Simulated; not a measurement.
# What other settings do to the phonons of VSe2 monolayer (1T), part 2 of 2

Which inputs matter for the phonons of VSe2 monolayer (1T), and which break the run?

DFT PBEsol, scalar-relativistic, plane waves, PAW; PAW set soft_1.

So far, highest frequency on the path or at a solved wavevector (cm⁻¹): step 3 (the dispersion) 367.

## (4) Test: looser force threshold

The change under test: looser force threshold. Small displacements give small forces, which a loose threshold can swamp. Against the base run the input also has finite displacements, to which this key belongs, in place of linear response, in the unit cell, a 18×18×1 k mesh and a cap on SCF iterations.

Contents of input.yaml:

```yaml
crystal:
  lattice:
    - [3.263195474, 0.0, 0.0]
    - [-1.631597737, 2.826010178, 0.0]
    - [0.0, 0.0, 29.9272]
  atoms:
    - { symbol: V, position: [0.0, 0.0, 0.3341441899], spin: 0.38 }
    - { symbol: Se, position: [0.3333333333, 0.6666666667, 0.3868907976] }
    - { symbol: Se, position: [0.6666666667, 0.3333333333, 0.2813975822] }
  periodic: [true, true, false]
kpoints:
  mp_grid: { grid: [18, 18, 1] }
hamiltonian:
  xc: pbesol
  pseudopotentials: { kind: paw, paw: { folder: soft_1 }, xc_functional: pbe }
scf:
  occupations: { method: gaussian, width: 0.15 }
  max_iter: 100
output:
  eigenvalues: true
magnetization:
  spin_polarized: true
phonons:
  method: fd
  supercell: [1, 1, 1]
  dr2_threshold: 0.0001
  amplitude: 0.002
```

Command:

```sh
dft run input.yaml --threads 8 --pin off --max-ram 16384MiB --backend cpu --events-out ev --progress --plain --runs-dir out
```

Numbers of over 12 decimals in the logs are rounded to 6 here.

The program printed:

```text
Warning: phonons.dr2_threshold = 1e-4 eV is looser than this run's default, which is 1e-7 eV or tighter. The error in the forces grows as the threshold's square root, so leave the key out unless less accurate forces are enough
[...]
Crystal: 3 atoms, lattice volume = 275.983 Å³
Basis set: ecut = 420 eV, 5513 PW (Γ), exchange–correlation on 48×48×432 points (8 copies of the dense FFT grid, shifted against one another)
Bands: 28, of which v1, the nominal top of the filled ones, is band 23 counted from 1 (22 counted from 0)
Symmetry: 12 space group operations
[...]
k-points: 37 of 324
[...]
Starting moments: Σ|m| = 0.38 μB on 1 of 3 sites
[...]
SCF 1 converged in 11 iterations: F = -13735.845654 eV  dr2 = 1.84e-10
[...]
SCF iter   2: F=-13735.845654 eV  HF=-13735.845654 eV  |F-HF|=6.32e-9  |Δ(HF+E_count)|=   2.57e-7  Δρ=9.24e-7 (↑9.08e-7 ↓9.24e-7)  dr2=1.38e-8  dr2_m=3.04e-11  M=0.378 μB ∫|m|=0.481 μB  ethr=2.02e-11  ⟨swp⟩=9.1  Hψ=14065  notcnv=0
SCF 2 converged in 2 iterations: F = -13735.845654 eV  dr2 = 1.38e-8
Symmetry: 2 space group operations
k-points: 91 of 324 (time reversal used)
[...]
SCF iter   2: F=-13735.845641 eV  HF=-13735.845642 eV  |F-HF|=8.80e-7  |Δ(HF+E_count)|=   1.63e-6  Δρ=1.99e-5 (↑1.99e-5 ↓1.92e-5)  dr2=2.42e-6  dr2_m=3.15e-9  M=0.378 μB ∫|m|=0.481 μB  ethr=1.13e-8  ⟨swp⟩=7.0  Hψ=21737  notcnv=0
SCF 3 converged in 2 iterations: F = -13735.845641 eV  dr2 = 2.42e-6
Symmetry: 6 space group operations
k-points: 37 of 324 (time reversal used)
[...]
SCF iter   2: F=-13735.845606 eV  HF=-13735.845617 eV  |F-HF|=1.17e-5  |Δ(HF+E_count)|=   4.16e-6  Δρ=2.57e-5 (↑2.57e-5 ↓2.26e-5)  dr2=1.40e-5  dr2_m=3.56e-8  M=0.378 μB ∫|m|=0.481 μB  ethr=7.62e-8  ⟨swp⟩=7.2  Hψ=9403  notcnv=0
SCF 4 converged in 2 iterations: F = -13735.845606 eV  dr2 = 1.40e-5
[...]
SCF iter   2: F=-13735.845613 eV  HF=-13735.845616 eV  |F-HF|=3.43e-6  |Δ(HF+E_count)|=   1.22e-6  Δρ=1.71e-5 (↑1.71e-5 ↓1.49e-5)  dr2=4.80e-6  dr2_m=2.11e-8  M=0.378 μB ∫|m|=0.481 μB  ethr=3.12e-8  ⟨swp⟩=7.2  Hψ=8238  notcnv=0
SCF 5 converged in 2 iterations: F = -13735.845613 eV  dr2 = 4.80e-6
[...]
SCF iter   2: F=-13735.845640 eV  HF=-13735.845641 eV  |F-HF|=7.81e-7  |Δ(HF+E_count)|=   8.53e-7  Δρ=1.31e-5 (↑1.26e-5 ↓1.31e-5)  dr2=1.68e-6  dr2_m=2.31e-8  M=0.378 μB ∫|m|=0.481 μB  ethr=1.09e-8  ⟨swp⟩=7.0  Hψ=22144  notcnv=0
SCF 6 converged in 2 iterations: F = -13735.845640 eV  dr2 = 1.68e-6
[...]
SCF iter   2: F=-13735.845640 eV  HF=-13735.845640 eV  |F-HF|=3.69e-8  |Δ(HF+E_count)|=   2.59e-7  Δρ=8.83e-6 (↑8.51e-6 ↓8.83e-6)  dr2=6.72e-7  dr2_m=1.41e-8  M=0.378 μB ∫|m|=0.481 μB  ethr=4.41e-9  ⟨swp⟩=6.4  Hψ=19119  notcnv=0
SCF 7 converged in 2 iterations: F = -13735.845640 eV  dr2 = 6.72e-7
WARN: the harmonic batch's force constants are those of the typed 0.002 Å and are not confirmed by those of another step (scf.occupations.method, Limitations): at a shorter step the SCFs' stop would leave too much of the work: a tighter phonons.dr2_threshold lets one be taken
SCF converged after 2 iterations
Magnetization: 0.3777 μB (22.6888 up, 22.3112 down)
Absolute magnetization: 0.4807 μB (∫|ρ↑−ρ↓|, with the PAW one-centre terms)
[...]
Per-site moments (μB) at R_I (Å): [(0.347648, 1.013888), (-0.016041, 1.013888), (-0.016041, 1.013888)]
Free energy (F): -13735.845654 eV
[...]
Internal energy: -13735.824531 eV  (E = F + TS)
E sigma→0 (E₀):  -13735.835093 eV
Entropy (-TS):   -0.021123 eV (-7.041 meV/atom)
Fermi energy:    -5.008836 eV
[...]
--- Forces (eV/Å), atoms counted from 1 ---
  atom   1  V     -0.00000000    -0.00000000     0.00000000
  atom   2  Se     0.00000000    -0.00000000     0.00050867
  atom   3  Se    -0.00000000     0.00000000    -0.00050867
  max |Σ_I F_I| component: 1.16e-18 eV/Å
--- Band table (eV; the first three rows and the last of 74) ---
  k-point 0 ↑: bands = [... 19 lower, -7.2523, -5.2231, -5.2079, -5.2079, -3.8594, -3.8594, -1.4546, -1.4546, ... 1 higher]
  k-point 1 ↑: bands = [... 19 lower, -6.9268, -5.3790, -5.2999, -5.2255, -3.9662, -3.8082, -1.7169 (-1.7169°), -1.5073, ... 1 higher]
  k-point 2 ↑: bands = [... 19 lower, -6.6935, -5.9124, -5.5131, -5.2520, -4.1072, -3.7173, -2.2584, -1.6322, ... 1 higher]
  k-point 36 ↓: bands = [... 19 lower, -8.4995, -7.7492, -7.7492, -3.9266, -3.9266, -3.8415, -2.3082, -2.3082, ... 1 higher]
  ° read free of the cell's end (the report's vacuum.weakly_bound_levels)
--- Phonons: 5 displaced members + reference (amplitude 0.002 Å, Σ member SCF iterations 10) ---
  symmetry images taken by strict's conditions (phonons.symmetry_images: auto; settled by no image being taken that strict refuses)
  ASR residual: 9.784e-1 → 0.000e0 eV/Å²; symmetrization residual: 2.490e-2 eV/Å²
  largest component of a force at the reference: 5.1e-4 eV/Å
  ASR residual per site (eV/Å²): 9.78e-1 5.44e-2 5.44e-2
  Γ frequencies (cm⁻¹): 0.00 0.00 0.00 142.92 142.92 206.37 206.37 209.19 366.45
[...]
```

The job ended after 29 s (8 threads of Arm Neoverse V2, shared host; peak memory 1.6 GiB).

The run finished. A setting was moved off its sound value on purpose, so it serves as a test and not as the result.

The fault put into the input: a force threshold too loose for the displacement.

## (5) Test: coarser exchange-correlation grid

The change under test: coarser exchange-correlation grid. A coarse grid for exchange and correlation breaks translation symmetry slightly, which shows in the acoustic modes. Against the base run the input also has a 2×2×1 q mesh and a 18×18×1 k mesh.

input.yaml, the sections that differ from step 4:

```yaml
scf:
  occupations: { method: gaussian, width: 0.15 }
output:
  eigenvalues: true
  populations: true
phonons:
  method: dfpt
  qmesh: [2, 2, 1]
  temperatures: { t_max: 1000, t_step: 50 }
  qpath:
    path:
      - [0.0, 0.0, 0.0]
      - [0.5, 0.0, 0.0]
      - [0.33333333, 0.33333333, 0.0]
      - [0.0, 0.0, 0.0]
    npoints: 10
basis:
  xc_grid: 1
# crystal, kpoints, hamiltonian, magnetization: as in step 4
```

The program printed:

```text
Warning: crystal.symmetry: narrowed to the stabiliser of the run's FFT grids — unitary ops 12 → 6. A phonons.method: dfpt run fills in the rows of the dynamical matrix that it does not solve by its symmetry operations, which is exact only for operations that map its FFT grids onto themselves: filled in by any other, the frequencies could depend on the order in which like atoms are typed, or, by more than the grids' own error, on where the crystal sits among the grids' points. Excluded: 6 operations. The run can therefore solve more perturbations, solve them on more k-points, or both, and cost more. [rest of the remark cut]
Engine: dft, aarch64-unknown-linux-gnu
Pseudopotentials: kind: paw
Pseudopotential: V, paw, valence charge 13, recommended cutoff 420 eV (normal), soft_1/V.paw
Pseudopotential: Se, paw, valence charge 16, recommended cutoff 420 eV (normal), soft_1/Se.paw
Functional definition: PBEsol
  exchange = pbesol_x
  correlation = pbesol_c
Crystal: 3 atoms, lattice volume = 275.983 Å³
Basis set: ecut = 420 eV, 5513 PW (Γ)
Bands: 28, of which v1, the nominal top of the filled ones, is band 23 counted from 1 (22 counted from 0)
Symmetry: 12 space group operations
Space group: P-3m1 (ITA 164), of the structure as read, at distance tolerance 6.5e-5 Å
Magnetic group: BNS 164.85 (UNI 1315), of the structure as read, at distance tolerance 6.5e-5 Å
k-points: 37 of 324
Non-local potential: V, projectors of the file, l = 0: 3, l = 1: 2, l = 2: 3, l = 3: 1
Non-local potential: Se, projectors of the file, l = 0: 2, l = 1: 2, l = 2: 3, l = 3: 1
PAW form: soft (Blöchl's): semilocal exchange-correlation on the pseudo side does not see the compensation charge
PAW frozen core: V, regenerated for the run's functional, and the local potential with it (the file was generated under x = pbe(κ = 0.804, μ = 0.219515), c = pbe(β = 0.066725))
PAW frozen core: Se, regenerated for the run's functional, and the local potential with it (the file was generated under x = pbe(κ = 0.804, μ = 0.219515), c = pbe(β = 0.066725))
PAW one-centre angular grid: V, 590 points (default); XC on 64 Gauss nodes
PAW one-centre angular grid: Se, 590 points (default); XC on 64 Gauss nodes
Initial density: superposition of atomic densities (neutral atoms: chi_scale 0, normalization atom)
Starting moments: Σ|m| = 0.38 μB on 1 of 3 sites
Initial wavefunctions: pseudopotential atomic-orbital guess
Functional: x = pbesol(κ = 0.804, μ = 0.123457), c = pbesol(β = 0.046)
SCF 1 converged in 10 iterations: F = -13735.845627 eV  dr2 = 1.22e-8
[...]
a single point of the input's cell can leave the moments in the input for a lower state (scf.lower_state_search): this run first made a single point of its cell. This run's own SCFs start from the density of the state that the single point found, with the moments in the input. The single point stayed on the moments in the input.
k-points: 37 of 324 (irreducible under 6 space group operations, time reversal used)
[...]
Stability of the state it starts from, as read at its close in the collinear treatment: not read negative (Ritz values of 1 − χ₀K, real part plus size of imaginary part, from 0.43 to 0.47, by its mixing steps under the symmetry group of the SCF that read it); its run was given moments
Starting moments: Σ|m| = 0.38 μB on 1 of 3 sites; this step starts from the density that it was given
[...]
eigensolver tolerance schedule: the retry pair's looser diagonalisation over-reported the residual by 14480.53 of it (diagonalisation noise at an unbounded share of the residual, at the tolerance the schedule requests for it); recorded, not acted on — ethr = c·dr2/N_el stays at c = 1.0e-1
[...]
spin=Collinear: LDOS preconditioning applied to the charge; magnetization (m = ρ↑ − ρ↓) channel mixes plain (no charge-response kernel on spin).
[...]
SCF 2 converged in 8 iterations: F = -13735.845627 eV  dr2 = 1.62e-12
phonons: the bands overlap, so this run is a metal and interpolates without the dipole-dipole term. If the crystal is really an insulator or semiconductor, its LO-TO splitting is missing
NSCF: frozen V_eff on 37 k-points
WARN: eigensolver did not converge (σ=↑ k=0): 1 band(s) unlocked after 2 eigensolves, warm-restarted (20 sweeps on the last) at ethr=1.24e-12 eV (storage-precision floor; scheduled 1.00e-12 eV) (lowest unlocked band 27, counted from 0; max residual 2.03e-5 eV among the unlocked bands, 2.03e-5 eV over every band; other slots of this pass that fall short are told together in one closing line; warning suppressed until the next SCF loop or pass starts)
WARN: eigensolver did not converge in 61 slots of this pass, the one above among them; of largest residual over every band (σ=↑ k=24): 1 band(s) unlocked (lowest unlocked band 27, counted from 0; max residual 9.40e-3 eV among the unlocked bands, 9.40e-3 eV over every band); of lowest unlocked band (σ=↑ k=0): band 27
NSCF: frozen V_eff on 91 k-points
DFPT response loops at q = (0, 0, 0) (fractional): preconditioner auto → none (partly filled bands, converged f_vac=0.770); β = 0.30; Broyden in place of MSR1
NSCF: frozen V_eff on 182 k-points
DFPT response loops at q = (0, -0.5, 0) (fractional): mixed as the last ones told, above
```

It took 4 min on 8 threads; peak memory 4.7 GiB.

The run was cut off at the time limit after its SCF cycle had converged; no result of it is taken.

The program's message: “Warning: r”

## (6) Test: listed wavevectors

The change under test: listed wavevectors. Wavevectors can be solved one by one, with no interpolation. Against the base run the input also has a 18×18×1 k mesh.

input.yaml: that of step 5 with these lines changed.

```diff
@@ -24,12 +24,2 @@
   method: dfpt
-  qmesh: [2, 2, 1]
-  temperatures: { t_max: 1000, t_step: 50 }
-  qpath:
-    path:
-      - [0.0, 0.0, 0.0]
-      - [0.5, 0.0, 0.0]
-      - [0.33333333, 0.33333333, 0.0]
-      - [0.0, 0.0, 0.0]
-    npoints: 10
-basis:
-  xc_grid: 1
+  qpoints: [[0.5, 0, 0], [0.5, 0.5, 0], [0.25, 0, 0]]
```

The program printed:

```text
Warning: the 18x18x1 k mesh does not hold 1 of the 3 requested q, among them q = (0.25, 0, 0) of phonons.qpoints (the mesh's divisions times q: (4.5, 0, 0)), which it misses, and the deck smears. If the converged state has partly filled bands (fractional occupations, or a band filled at one k or k + q and empty at another: a metal; a gapped crystal whose smearing reaches a band edge, as Fermi-Dirac does for a gap under about twenty widths; or one whose k mesh leaves the Fermi level beyond a band edge at some k + q) the run will refuse this, after the SCF or at the pair pass of the first q whose k + q partners show such bands. [rest of the remark cut]
Warning: the 18x18x1 k mesh does not hold 1 of the 3 requested q, among them q = (0.25, 0, 0) of phonons.qpoints (the mesh's divisions times q: (4.5, 0, 0)), which it misses. Where each spin channel of the converged state fills one whole number of bands, its own, at every k and k + q (a gapped crystal under scf.occupations.method: fixed, without spin polarisation, is such a state), the run solves such a q all the sam [...]
Warning: crystal.symmetry: narrowed to the stabiliser of the run's FFT grids — unitary ops 12 → 6. A phonons.method: dfpt run fills in the rows of the dynamical matrix that it does not solve by its symmetry operations, which is exact only for operations that map its FFT grids onto themselves: filled in by any other, the frequencies could depend on the order in which like atoms are typed, or, by more than the grids' own error, on where the crystal sits among the grids' points. Excluded: 6 operations. The run can therefore solve more perturbations, solve them on more k-points, or both, and cost more. [rest of the remark cut]
Engine: dft, aarch64-unknown-linux-gnu
Pseudopotentials: kind: paw
Pseudopotential: V, paw, valence charge 13, recommended cutoff 420 eV (normal), soft_1/V.paw
Pseudopotential: Se, paw, valence charge 16, recommended cutoff 420 eV (normal), soft_1/Se.paw
Functional definition: PBEsol
  exchange = pbesol_x
  correlation = pbesol_c
Crystal: 3 atoms, lattice volume = 275.983 Å³
Basis set: ecut = 420 eV (smoothed over ±3.0 %; plane waves to 437.0 eV, density to 1747.9 eV), 5779 PW (Γ), exchange–correlation on 48×48×432 points (8 copies of the dense FFT grid, shifted against one another)
Bands: 28, of which v1, the nominal top of the filled ones, is band 23 counted from 1 (22 counted from 0)
Symmetry: 12 space group operations
Space group: P-3m1 (ITA 164), of the structure as read, at distance tolerance 6.5e-5 Å
Magnetic group: BNS 164.85 (UNI 1315), of the structure as read, at distance tolerance 6.5e-5 Å
k-points: 37 of 324
Non-local potential: V, projectors of the file, l = 0: 3, l = 1: 2, l = 2: 3, l = 3: 1
[...]
Starting moments: Σ|m| = 0.38 μB on 1 of 3 sites; this step starts from the density that it was given
[...]
eigensolver tolerance schedule: the retry pair's looser diagonalisation over-reported the residual by 17978.82 of it (diagonalisation noise at an unbounded share of the residual, at the tolerance the schedule requests for it); recorded, not acted on — ethr = c·dr2/N_el stays at c = 1.0e-1
[...]
spin=Collinear: LDOS preconditioning applied to the charge; magnetization (m = ρ↑ − ρ↓) channel mixes plain (no charge-response kernel on spin).
[...]
SCF 2 converged in 8 iterations: F = -13735.845637 eV  dr2 = 2.27e-12
DFPT response loops at Γ: preconditioner auto → none (partly filled bands, converged f_vac=0.769); β = 0.30; Broyden in place of MSR1
Step failed. What follows is not a result of the run: it is the report of the last solve that finished, which converged after 8 SCF iterations.
Magnetization: 0.3777 μB (22.6888 up, 22.3112 down)
Absolute magnetization: 0.4806 μB (∫|ρ↑−ρ↓|, with the PAW one-centre terms)
Spin contamination: 0.0072 ħ² per cell (⟨S²⟩ above its minimum at these occupations)
Per-site moments (μB) at R_I (Å): [(0.347649, 1.013888), (-0.016041, 1.013888), (-0.016041, 1.013888)]
Free energy (F): -13735.845637 eV
Harris-Foulkes:  -13735.845637 eV  (|F-HF|=4.37e-11)
Internal energy: -13735.824514 eV  (E = F + TS)
E sigma→0 (E₀):  -13735.835076 eV
Entropy (-TS):   -0.021123 eV (-7.041 meV/atom)
Fermi energy:    -5.008707 eV
--- Per-component energies (eV) ---
  E_band       = -1628.239609
  E_kinetic    = 518.562396
  E_local      = -122475.114339  (includes V_loc(G=0)·N_el)
  E_nonlocal   = -622.523294
  E_hartree    = 60934.147473
  E_xc         = -284.044065
  E_vxc        = -326.605486  (∫ρ·V_xc dr)
  E_paw        = -5271.849582  (= ΣΔE_a)
  E_vpaw       = -590.853708  (= ΣTr[D̂ρ^β])
  E_aug_tail   = 0.000139  (compensation charges beyond the density's cutoff)
  E_ewald      = 53462.830175
  E_core_change = 2.166583  (= ΣΔE_core)
  E_smearing   = -0.021123  (= −TS)
  E_closure    = -0.000000  (closes the sum)
  Σ components = -13735.845637   (vs F -13735.845637, Δ=0.00e0)
--- Band table (eV; the first three rows and the last of 182) ---
  k-point 0 ↑: bands = [... 19 lower, -7.2522, -5.2229, -5.2077, -5.2077, -3.8592, -3.8592, -1.4545, -1.4545, ... 1 higher]
  k-point 1 ↑: bands = [... 19 lower, -6.9267, -5.3789, -5.2998, -5.2254, -3.9661, -3.8081, -1.7167 (-1.7164°), -1.5071, ... 1 higher]
  k-point 2 ↑: bands = [... 19 lower, -6.6934, -5.9123, -5.5130, -5.2518, -4.1071, -3.7172, -2.2583, -1.6321, ... 1 higher]
  k-point 90 ↓: bands = [... 19 lower, -8.1039, -8.0305, -7.3186, -4.3337, -4.0454, -3.4932, -2.9227, -1.6493, ... 1 higher]
  ° read free of the cell's end (the report's vacuum.weakly_bound_levels)
End of that report.
Error: the 18x18x1 k mesh cannot serve 1 of the 3 requested q, among them q = (0.25, 0, 0) of phonons.qpoints (the mesh's divisions times q: (4.5, 0, 0)), which it misses, and this state has partly filled bands (fractional occupations, or a band filled at one k or k + q and empty at another: a metal; a gapped crystal whose smearing reaches a band edge, as Fermi-Dirac does for a gap under about twenty widths; or one w [...]
```

Elapsed: 21 s, on 8 threads; peak memory 2.1 GiB.

The run ended with an error after its SCF cycle had converged; no result of it is taken.

The program's message: “the 18x18x1 k mesh cannot serve 1 of the 3 requested q, among them q = (0.25, 0, 0) of phonons.qpoints (the mesh's divisions times q: (4.5, 0, 0)), which it misses, and this state has partly filled ba …”

## (7) What came out

| Quantity | Value |
| --- | --- |
| highest optical mode at the zone centre (no LO-TO term), base | 367 cm⁻¹ |
| lowest optical zone-centre mode, base | 144 cm⁻¹ |

What this shows: With finite displacements and looser force threshold in place of linear response, the modes at Γ move by up to 6.3 cm⁻¹, and the result is not to be trusted. With coarser exchange-correlation grid the run was stopped at its time limit after 240 s, which says nothing on the setting. With listed wavevectors the run ended with an error. The ferromagnetic order comes from parallel starting moments and need not be the ground state. With no gap, or one that is small against the smearing, the frequencies hang on the k mesh and the smearing, most of all near Kohn anomalies. In a sheet or slab the interpolated bending branch near Γ is rough, since the rotational sum rule isn't imposed. The PAW files were made for PBE and serve the other functionals too. A phonon run warned that its eigensolver left some bands unconverged in a pass. The starting cell was built on a prototype and not taken from a measurement. These are harmonic frequencies at zero temperature: anharmonic shifts, linewidths and thermal expansion are left out.

[Logs are printed without paths, hosts, clocks, repeated set-up lines and the standing remarks that a program may print on its own settings, such as how far it seeks lower states.]

[Hosts, paths, dates, database ids (printed as entryN), source tags and the programs' standing remarks are cut or masked in the printed files.]
